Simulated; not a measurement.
# Dielectric response of LiBr (001) films, part 3 of 5

Wanted: ε of rocksalt LiBr (001) by finite fields on slabs, and the band edges against the vacuum where run.

Plane-wave DFT, r2SCAN, built-in PAW.

So far, gap on the k-mesh (eV): step 2 (relaxing the film, 6 atoms, units 3) 5.68; step 4 (applied field, field 0.1 V/Å) 5.55; step 5 (applied field, field -0.1 V/Å) 5.55; step 7 (field 0.05 V/Å, other threshold, other force threshold) 5.67; step 8 (field -0.05 V/Å, other threshold, other force threshold) 5.67.

**10. Relaxation, 10 atoms, units 5**

This step: plane-wave DFT, r2SCAN, built-in PAW.

System of this step: LiBr (001), 5 units. The cell holds 10 atoms: 5 Li and 5 Br. Cell: a = 3.889 Å, b = 3.889 Å, c = 29.000 Å, α = 90.0°, β = 90.0°, γ = 90.0°. It derives from LiBr (rocksalt LiBr). Vacuum lies along c.

The next thickness, treated alike, so that differences show the interior and the faces cancel.

File input.yaml:

```yaml
crystal:
  lattice:
    - [3.8890873, 0.0, 0.0]
    - [0.0, 3.8890873, 0.0]
    - [0.0, 0.0, 29.0]
  atoms:
    - { symbol: Li, position: [0.5, 0.5, 0.3103448276] }
    - { symbol: Br, position: [0.0, 0.0, 0.3103448276] }
    - { symbol: Li, position: [0.0, 0.0, 0.4051724138] }
    - { symbol: Br, position: [0.5, 0.5, 0.4051724138] }
    - { symbol: Li, position: [0.5, 0.5, 0.5] }
    - { symbol: Br, position: [0.0, 0.0, 0.5] }
    - { symbol: Li, position: [0.0, 0.0, 0.5948275862] }
    - { symbol: Br, position: [0.5, 0.5, 0.5948275862] }
    - { symbol: Li, position: [0.5, 0.5, 0.6896551724] }
    - { symbol: Br, position: [0.0, 0.0, 0.6896551724] }
kpoints:
  mp_grid: { grid: [8, 8, 1] }
hamiltonian:
  xc: r2scan
scf:
  occupations: { method: fixed }
  convergence: { dr2_threshold: 1.0e-09 }
efield:
  axis: 3
  dipole_correction: true
  ramp_position: 0.97
  ramp_width: 0.06
relax:
  f_tol: 0.003
  max_steps: 100
output:
  write_potential: true
  write_density: true
  volumetric_format: npy
```

Run with:

```
> dft run input.yaml --threads 4 --pin off --max-ram 8192MiB --backend cpu --events-out ev --progress --plain --runs-dir out
```

Numbers of over 12 decimals in the logs are rounded to 6 here.

The log of the run:

```text
[...]
Crystal: 10 atoms, lattice volume = 438.625 Å³
Basis set: ecut = 500 eV, 11065 PW (Γ), exchange–correlation on 120×120×864 points (64 copies of the dense FFT grid, shifted against one another)
Bands: 35, of which v1, the nominal top of the filled ones, is band 25 counted from 1 (24 counted from 0)
Symmetry: 8 space group operations
k-points: 15 of 64
[...]
- { symbol: Br, position: [0, 0.0, 0.309401] }
    - { symbol: Li, position: [0, 0.0, 0.403240] }
    - { symbol: Br, position: [0.5, 0.5, 0.406140] }
    - { symbol: Li, position: [0.5, 0.5, 0.500000] }
    - { symbol: Br, position: [0, 0.0, 0.500000] }
    - { symbol: Li, position: [0, 0.0, 0.596760] }
    - { symbol: Br, position: [0.5, 0.5, 0.593860] }
    - { symbol: Li, position: [0.5, 0.5, 0.683156] }
    - { symbol: Br, position: [0, 0.0, 0.690599] }
[key lines of the parts left out:]
SCF converged after 3 iterations
Free energy (F): -15007.017113 eV
Fermi energy:    -2.859465 eV
Dipole field:    D = -0.000000 V/Å  (p = -0.000000 e·Å, saw-weighted, corrected)
Work function:   Φ+ = 6.9270 eV   Φ− = 6.9270 eV
```

Wall time 1.9 min (4 threads of Arm Neoverse N1, shared host); peak memory 1.5 GiB.

Relaxation path:

```
step  energy less that of the first step (eV)  largest force component (eV/Å)
   1                                   0.0000                          0.2957
   2                                  -0.0307                          0.2670
   3                                  -0.0658                          0.0189
   4                                  -0.0662                          0.0083
   5                                  -0.0662                          0.0018
```

The run keeps the 8 symmetry operations that it works with, so distortions that break them were not tested.

The atoms that moved most (Å):

```
atom     dx     dy      dz  length
 Li9  0.000  0.000  -0.188   0.188
 Li1  0.000  0.000   0.188   0.188
 Li7  0.000  0.000   0.056   0.056
 Li3  0.000  0.000  -0.056   0.056
 Br4  0.000  0.000   0.028   0.028
 Br8  0.000  0.000  -0.028   0.028
 Br2  0.000  0.000  -0.027   0.027
Br10  0.000  0.000   0.027   0.027
```

Final coordinates:

```cif
data_structure
_symmetry_space_group_name_H-M 'P 1'
_symmetry_Int_Tables_number 1
_cell_length_a 3.8891
_cell_length_b 3.8891
_cell_length_c 29.0000
_cell_angle_alpha 90.000
_cell_angle_beta 90.000
_cell_angle_gamma 90.000
_cell_volume 438.63
loop_
_atom_site_label
_atom_site_type_symbol
_atom_site_fract_x
_atom_site_fract_y
_atom_site_fract_z
_atom_site_occupancy
Li1 Li 0.50000 0.50000 0.31684 1
Br2 Br 0.00000 0.00000 0.30940 1
Li3 Li 0.00000 0.00000 0.40324 1
Br4 Br 0.50000 0.50000 0.40614 1
Li5 Li 0.50000 0.50000 0.50000 1
Br6 Br 0.00000 0.00000 0.50000 1
Li7 Li 0.00000 0.00000 0.59676 1
Br8 Br 0.50000 0.50000 0.59386 1
Li9 Li 0.50000 0.50000 0.68316 1
Br10 Br 0.00000 0.00000 0.69060 1
```

The relaxation took 5 steps and lowered the energy by 0.066 eV; the largest force on the free atoms ends at 0.0018 eV/Å.

The gap is 5.73 eV, with the valence edge 6.93 eV and the conduction edge 1.19 eV under the upper vacuum level.

**11. The relaxed film, single point, 10 atoms, units 5**

The next thickness, treated alike, so that differences show the interior and the faces cancel.

input.yaml, the sections that differ from step 10:

```yaml
crystal:
  lattice:
    - [3.8890873, 0.0, 0.0]
    - [0.0, 3.8890873, 0.0]
    - [0.0, 0.0, 29.0]
  atoms:
    - { symbol: Li, position: [0.5, 0.5, 0.3168436777] }
    - { symbol: Br, position: [0.0, 0.0, 0.3094011824] }
    - { symbol: Li, position: [0.0, 0.0, 0.4032401276] }
    - { symbol: Br, position: [0.5, 0.5, 0.4061395435] }
    - { symbol: Li, position: [0.5, 0.5, 0.4999999999] }
    - { symbol: Br, position: [0.0, 0.0, 0.5000000004] }
    - { symbol: Li, position: [0.0, 0.0, 0.5967598725] }
    - { symbol: Br, position: [0.5, 0.5, 0.5938604566] }
    - { symbol: Li, position: [0.5, 0.5, 0.6831563219] }
    - { symbol: Br, position: [0.0, 0.0, 0.6905988175] }
output:
  eigenvalues: true
  write_potential: true
  write_density: true
  volumetric_format: npy
  elf: true
# kpoints, hamiltonian, scf, efield: as in step 10
# relax: removed
```

The log of the run:

```text
[...]
Crystal: 10 atoms, lattice volume = 438.625 Å³
Basis set: ecut = 500 eV, 11065 PW (Γ), exchange–correlation on 120×120×864 points (64 copies of the dense FFT grid, shifted against one another)
Bands: 35, of which v1, the nominal top of the filled ones, is band 25 counted from 1 (24 counted from 0)
Symmetry: 8 space group operations
k-points: 15 of 64
[...]
k-point 1: bands = [... 21 lower, -3.0579, -3.0178, -2.9411, -2.8694, 3.1899, 3.2896, 3.9806, 4.4035, ... 6 higher]
  k-point 2: bands = [... 21 lower, -3.1098, -3.0778, -2.9521, -2.8595, 3.7029, 3.7301, 4.0972, 4.4488, ... 6 higher]
  k-point 14: bands = [... 21 lower, -4.0949, -3.8785, -3.4522, -3.4522, 4.2270, 4.3940, 4.3975, 5.0427, ... 6 higher]
[key lines of the parts left out:]
SCF converged after 11 iterations
Free energy (F): -15007.017113 eV
Fermi energy:    -2.859467 eV
Dipole field:    D = -0.000000 V/Å  (p = -0.000000 e·Å, saw-weighted, corrected)
Work function:   Φ+ = 6.9270 eV   Φ− = 6.9270 eV
```

The job ended after 39 s (4 threads; peak memory 1.4 GiB).

The gap is 5.73 eV, with the valence edge 6.93 eV and the conduction edge 1.19 eV under the upper vacuum level.

**12. Single point, 10 atoms, units 5, field 0.1 V/Å**

Changes to input.yaml since step 11:

```diff
@@ -22,3 +22,3 @@
   occupations: { method: fixed }
-  convergence: { dr2_threshold: 1.0e-09 }
+  convergence: { dr2_threshold: 1.0e-10 }
 efield:
@@ -28,4 +28,4 @@
   ramp_width: 0.06
+  amplitude: 0.1
 output:
-  eigenvalues: true
   write_potential: true
@@ -33,2 +33 @@
   volumetric_format: npy
-  elf: true
```

The log of the run:

```text
[...]
Crystal: 10 atoms, lattice volume = 438.625 Å³
Basis set: ecut = 500 eV, 11065 PW (Γ), exchange–correlation on 120×120×864 points (64 copies of the dense FFT grid, shifted against one another)
Bands: 35, of which v1, the nominal top of the filled ones, is band 25 counted from 1 (24 counted from 0)
Symmetry: 8 space group operations
k-points: 15 of 64
[...]
k-point 0: bands = [... 21 lower, -3.0588, -2.9924, -2.8205, -2.8205, 2.7376, 3.1841, 3.7422, 4.0740, ... 6 higher]
  k-point 1: bands = [... 21 lower, -3.0404, -3.0331, -2.9068, -2.8036, 2.9973, 3.4440, 3.8931, 4.1554, ... 6 higher]
  k-point 2: bands = [... 21 lower, -3.1309, -3.0121, -2.9836, -2.7675, 3.4622, 3.9391, 4.0924, 4.4005, ... 6 higher]
  k-point 14: bands = [... 21 lower, -4.0647, -3.8789, -3.6250, -3.2801, 4.1263, 4.3900, 4.4764, 5.0556, ... 6 higher]
[key lines of the parts left out:]
SCF converged after 11 iterations
Free energy (F): -15007.021183 eV
Fermi energy:    -2.719576 eV
Dipole field:    D = 0.033588 V/Å  (p = 0.081416 e·Å, saw-weighted, corrected)
```

Run time: 39 s. Hardware: 4 threads; peak memory 1.4 GiB; 2.5 min of CPU time.

The dipole is 0.0814 e·Å, and the gap on the mesh 5.457 eV.

**13. Single point, 10 atoms, units 5, field -0.1 V/Å**

Changes to input.yaml since step 12:

```diff
@@ -28,3 +28,3 @@
   ramp_width: 0.06
-  amplitude: 0.1
+  amplitude: -0.1
 output:
```

The log of the run:

```text
[...]
Crystal: 10 atoms, lattice volume = 438.625 Å³
Basis set: ecut = 500 eV, 11065 PW (Γ), exchange–correlation on 120×120×864 points (64 copies of the dense FFT grid, shifted against one another)
Bands: 35, of which v1, the nominal top of the filled ones, is band 25 counted from 1 (24 counted from 0)
Symmetry: 8 space group operations
k-points: 15 of 64
[...]
k-point 0: bands = [... 21 lower, -3.0588, -2.9924, -2.8205, -2.8205, 2.7376, 3.1841, 3.7422, 4.0740, ... 6 higher]
  k-point 1: bands = [... 21 lower, -3.0404, -3.0331, -2.9068, -2.8036, 2.9973, 3.4440, 3.8931, 4.1554, ... 6 higher]
  k-point 2: bands = [... 21 lower, -3.1309, -3.0121, -2.9836, -2.7675, 3.4622, 3.9391, 4.0924, 4.4005, ... 6 higher]
  k-point 14: bands = [... 21 lower, -4.0647, -3.8789, -3.6250, -3.2801, 4.1263, 4.3900, 4.4764, 5.0556, ... 6 higher]
[key lines of the parts left out:]
SCF converged after 11 iterations
Free energy (F): -15007.021183 eV
Fermi energy:    -2.719576 eV
Dipole field:    D = -0.033588 V/Å  (p = -0.081416 e·Å, saw-weighted, corrected)
```

Wall time 39 s (4 threads); peak memory 1.4 GiB; 2.5 min of CPU time.

The dipole is -0.0814 e·Å, and the gap on the mesh 5.457 eV.

**14. Response with the atoms held, 10 atoms, units 5**

This step: plane-wave DFT, r2SCAN, built-in PAW; response to a field along the normal, atoms held.

Local field over the applied field, running mean. From the potentials at -0.1 and 0.1 V/Å; running mean over 2.75 Å, taken twice. Table of local field over applied field by z:

z (Å), local field over applied field and a bar from the least value:
```
        5      0.987 ##############################
        6      0.922 ###########################
        7      0.759 ####################
        8      0.538 ##########
        9      0.371 ###
       10      0.309 
       11      0.309 
       12      0.313 
       13      0.313 
       14      0.311 
       15      0.311 
       16      0.313 
       17      0.313 
       18      0.309 
       19      0.309 
       20      0.371 ###
       21      0.538 ##########
       22      0.759 ####################
       23      0.922 ###########################
       24      0.987 ##############################
```

The induced dipole is that of a conductor 9.74 Å thick.

**15. Field on, atoms free, 10 atoms, units 5, field 0.05 V/Å**

This step: plane-wave DFT, r2SCAN, built-in PAW.

The same pair of relaxations in the field for this thickness.

Changes to input.yaml since step 13:

```diff
@@ -28,3 +28,6 @@
   ramp_width: 0.06
-  amplitude: -0.1
+  amplitude: 0.05
+relax:
+  f_tol: 0.0006
+  max_steps: 70
 output:
```

The log of the run:

```text
[...]
Crystal: 10 atoms, lattice volume = 438.625 Å³
Basis set: ecut = 500 eV, 11065 PW (Γ), exchange–correlation on 120×120×864 points (64 copies of the dense FFT grid, shifted against one another)
Bands: 35, of which v1, the nominal top of the filled ones, is band 25 counted from 1 (24 counted from 0)
Symmetry: 8 space group operations
k-points: 15 of 64
[...]
- { symbol: Br, position: [0, 0.0, 0.309283] }
    - { symbol: Li, position: [0, 0.0, 0.403410] }
    - { symbol: Br, position: [0.5, 0.5, 0.406098] }
    - { symbol: Li, position: [0.5, 0.5, 0.500135] }
    - { symbol: Br, position: [0, 0.0, 0.499865] }
    - { symbol: Li, position: [0, 0.0, 0.596876] }
    - { symbol: Br, position: [0.5, 0.5, 0.593738] }
    - { symbol: Li, position: [0.5, 0.5, 0.683218] }
    - { symbol: Br, position: [0, 0.0, 0.690389] }
[key lines of the parts left out:]
SCF converged after 3 iterations
Free energy (F): -15007.018465 eV
Fermi energy:    -2.856987 eV
Dipole field:    D = 0.022256 V/Å  (p = 0.053950 e·Å, saw-weighted, corrected)
```

It took 1.8 min on 4 threads; peak memory 1.5 GiB.

Relaxation path:

```
step  energy less that of the first step (eV)  largest force component (eV/Å)
   1                                   0.0000                          0.0208
   2                                   0.0001                          0.0332
   3                                  -0.0003                          0.0026
   4                                  -0.0003                          0.0008
   5                                  -0.0003                          0.0004
```

Relaxation step 2 was tried and not accepted.

Forces are held to the 8 operations that the run works with; a distortion that breaks them can't arise in this run.

The relaxed structure:

```xyz
10
Lattice="3.8891 0.0000 0.0000 0.0000 3.8891 0.0000 0.0000 0.0000 29.0000" Properties=species:S:1:pos:R:3
Li    1.9445    1.9445    9.1927
Br    0.0000    0.0000    8.9692
Li    0.0000    0.0000   11.6989
Br    1.9445    1.9445   11.7768
Li    1.9445    1.9445   14.5039
Br    0.0000    0.0000   14.4961
Li    0.0000    0.0000   17.3094
Br    1.9445    1.9445   17.2184
Li    1.9445    1.9445   19.8133
Br    0.0000    0.0000   20.0213
```

The relaxation took 5 steps and lowered the energy by 3.4e-4 eV; the largest force on the free atoms ends at 4.3e-4 eV/Å.

The dipole is 0.0539 e·Å, and the gap on the mesh 5.722 eV.

**16. Relaxing in the field, 10 atoms, units 5, field -0.05 V/Å**

The opposite sign, again from the field-free geometry; the difference of the two cancels what relaxes without a field.

Changes to input.yaml since step 15:

```diff
@@ -28,3 +28,3 @@
   ramp_width: 0.06
-  amplitude: 0.05
+  amplitude: -0.05
 relax:
```

The log of the run:

```text
[...]
Crystal: 10 atoms, lattice volume = 438.625 Å³
Basis set: ecut = 500 eV, 11065 PW (Γ), exchange–correlation on 120×120×864 points (64 copies of the dense FFT grid, shifted against one another)
Bands: 35, of which v1, the nominal top of the filled ones, is band 25 counted from 1 (24 counted from 0)
Symmetry: 8 space group operations
k-points: 15 of 64
[...]
- { symbol: Br, position: [0, 0.0, 0.309611] }
    - { symbol: Li, position: [0, 0.0, 0.403124] }
    - { symbol: Br, position: [0.5, 0.5, 0.406262] }
    - { symbol: Li, position: [0.5, 0.5, 0.499865] }
    - { symbol: Br, position: [0, 0.0, 0.500135] }
    - { symbol: Li, position: [0, 0.0, 0.596590] }
    - { symbol: Br, position: [0.5, 0.5, 0.593902] }
    - { symbol: Li, position: [0.5, 0.5, 0.683012] }
    - { symbol: Br, position: [0, 0.0, 0.690717] }
[key lines of the parts left out:]
SCF converged after 3 iterations
Free energy (F): -15007.018465 eV
Fermi energy:    -2.856987 eV
Dipole field:    D = -0.022256 V/Å  (p = -0.053950 e·Å, saw-weighted, corrected)
```

Run time: 1.8 min. Hardware: 4 threads; peak memory 1.5 GiB.

The steps of the relaxation:

```csv
step,energy less that of the first step (eV),largest force component (eV/Å)
1,0.0000,0.0208
2,0.0001,0.0332
3,-0.0003,0.0026
4,-0.0003,0.0008
5,-0.0003,0.0004
```

Relaxation step 2 was tried and not accepted.

Forces are held to the 8 operations that the run works with; a distortion that breaks them can't arise in this run.

The relaxation took 5 steps and lowered the energy by 3.4e-4 eV; the largest force on the free atoms ends at 4.3e-4 eV/Å.

The dipole is -0.0539 e·Å, and the gap on the mesh 5.722 eV.

**17. Response with the atoms relaxed, 10 atoms, units 5**

This step: plane-wave DFT, r2SCAN, built-in PAW; response to a field along the normal, atoms relaxed.

Local field over the applied field, running mean. From the potentials at -0.05 and 0.05 V/Å; running mean over 2.75 Å, taken twice. Local field over applied field against z:

```csv
z (Å),local field over applied field
4.5,0.994
5.0,0.978
5.5,0.916
6.0,0.795
6.5,0.725
7.0,0.677
7.5,0.563
8.0,0.444
8.5,0.428
9.0,0.371
9.5,0.199
10.0,0.0829
10.5,0.0537
11.0,0.0132
11.5,-0.0566
12.0,-0.0209
12.5,0.0600
13.0,0.0782
13.5,0.0858
14.0,0.130
14.5,0.164
15.0,0.130
15.5,0.0858
16.0,0.0782
16.5,0.0600
17.0,-0.0209
17.5,-0.0566
18.0,0.0132
18.5,0.0537
19.0,0.0829
19.5,0.199
20.0,0.371
20.5,0.428
21.0,0.444
21.5,0.563
22.0,0.677
22.5,0.725
23.0,0.795
23.5,0.916
24.0,0.978
24.5,0.994
```

The induced dipole is that of a conductor 12.91 Å thick.

(Continued in part 4 of 5.)

[Logs are printed without paths, hosts, clocks, repeated set-up lines and the standing remarks that a program may print on its own settings, such as how far it seeks lower states.]

[Hosts, paths, dates, database ids (printed as entryN), source tags and the programs' standing remarks are cut or masked in the printed files.]

[Maps of the electrostatic potential energy from the program leave out the sawtooth potential of an applied field or a dipole correction, so their vacuum need not be flat; planar profiles and work functions include it.]
